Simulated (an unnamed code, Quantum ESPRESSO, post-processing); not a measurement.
Entries from a set of simulations; values are calculated unless marked as measured.

```cif
data_au
_symmetry_space_group_name_H-M 'P 1'
_symmetry_Int_Tables_number 1
_cell_length_a 2.9486
_cell_length_b 2.9486
_cell_length_c 33.4831
_cell_angle_alpha 90.000
_cell_angle_beta 90.000
_cell_angle_gamma 60.000
_cell_volume 252.11
loop_
_atom_site_label
_atom_site_type_symbol
_atom_site_fract_x
_atom_site_fract_y
_atom_site_fract_z
_atom_site_occupancy
Au1 Au 0.00000 0.00000 0.00000 1
Au2 Au 0.33333 0.33333 0.07190 1
Au3 Au 0.66667 0.66667 0.14381 1
Au4 Au 0.00000 0.00000 0.21571 1
Au5 Au 0.33333 0.33333 0.28761 1
Au6 Au 0.66667 0.66667 0.35952 1
Au7 Au 0.00000 0.00000 0.56858 1
Au8 Au 0.33333 0.33333 0.64048 1
Au9 Au 0.66667 0.66667 0.71239 1
Au10 Au 0.00000 0.00000 0.78429 1
Au11 Au 0.33333 0.33333 0.85619 1
Au12 Au 0.66667 0.66667 0.92810 1
_calc_subject 'vacuum gap of 7.0 Å between two Au(111) faces: ballistic transmission'
_calc_method 'plane-wave DFT, PBE, JTH PAW pseudopotentials (and 3 further levels or steps)'
_calc_program 'Quantum ESPRESSO 7.5, the unnamed code and post-processing'
_calc_settings_of_one_run 'cutoff 45 Ry, smearing, Marzari-Vanderbilt smearing, smearing width 0.01 Ry, SCF threshold 1.00e-7 Ry, jth-pbe-2.0 potentials, 9×9×1 k-mesh, mpi ranks 4, pools 4, omp threads 1'
_calc_notes 'unnamed code finds a step of 932 meV across the lead’s period inside the junction cell: the lead is too short to be bulk-like, which bears on both codes. Points with over 2.5 times the mean carry 58 % of T, so the mean leans on few points, and the mesh was not tested. The geometry is as built, not relaxed, and the leads are short. Semilocal functionals lack the image potential in a vacuum gap. Spin-orbit coupling is left out; depending on the atoms that carry the levels of interest, it can split and shift them by tenths of an eV to an eV or more.'
_calc_conductance_from_t_at_the_fermi_level_a_cell '3.8e-4 G₀'
_calc_conductance_per_area '0.386 S/μm²'
_calc_lead_channels_per_spin '0.84'
_calc_the_same_conductance_by_dft '3.8e-4 G₀'
```

Measured cost of this study's runs, whether or not they are used above (PBE, Au, 12 atoms), on shared hosts:

| program | run | k-mesh | cutoff | hardware | wall time |
| --- | --- | --- | --- | --- | --- |
| unnamed code | SCF and transmission | 9×9×1 | 420 eV | 4 threads of Arm Neoverse V2 | 12 s |

Each time is that of one step. Some steps read the files of earlier runs, which need not all be listed here.

[Logs are printed without paths, hosts, clocks, repeated set-up lines and the standing remarks that a program may print on its own settings, such as how far it seeks lower states.]

[Hosts, paths, dates, database ids (printed as entryN), source tags and the programs' standing remarks are cut or masked in the printed files.]

[Maps of the electrostatic potential energy from the unnamed code leave out the sawtooth potential of an applied field or a dipole correction, so their vacuum need not be flat; planar profiles and work functions include it.]
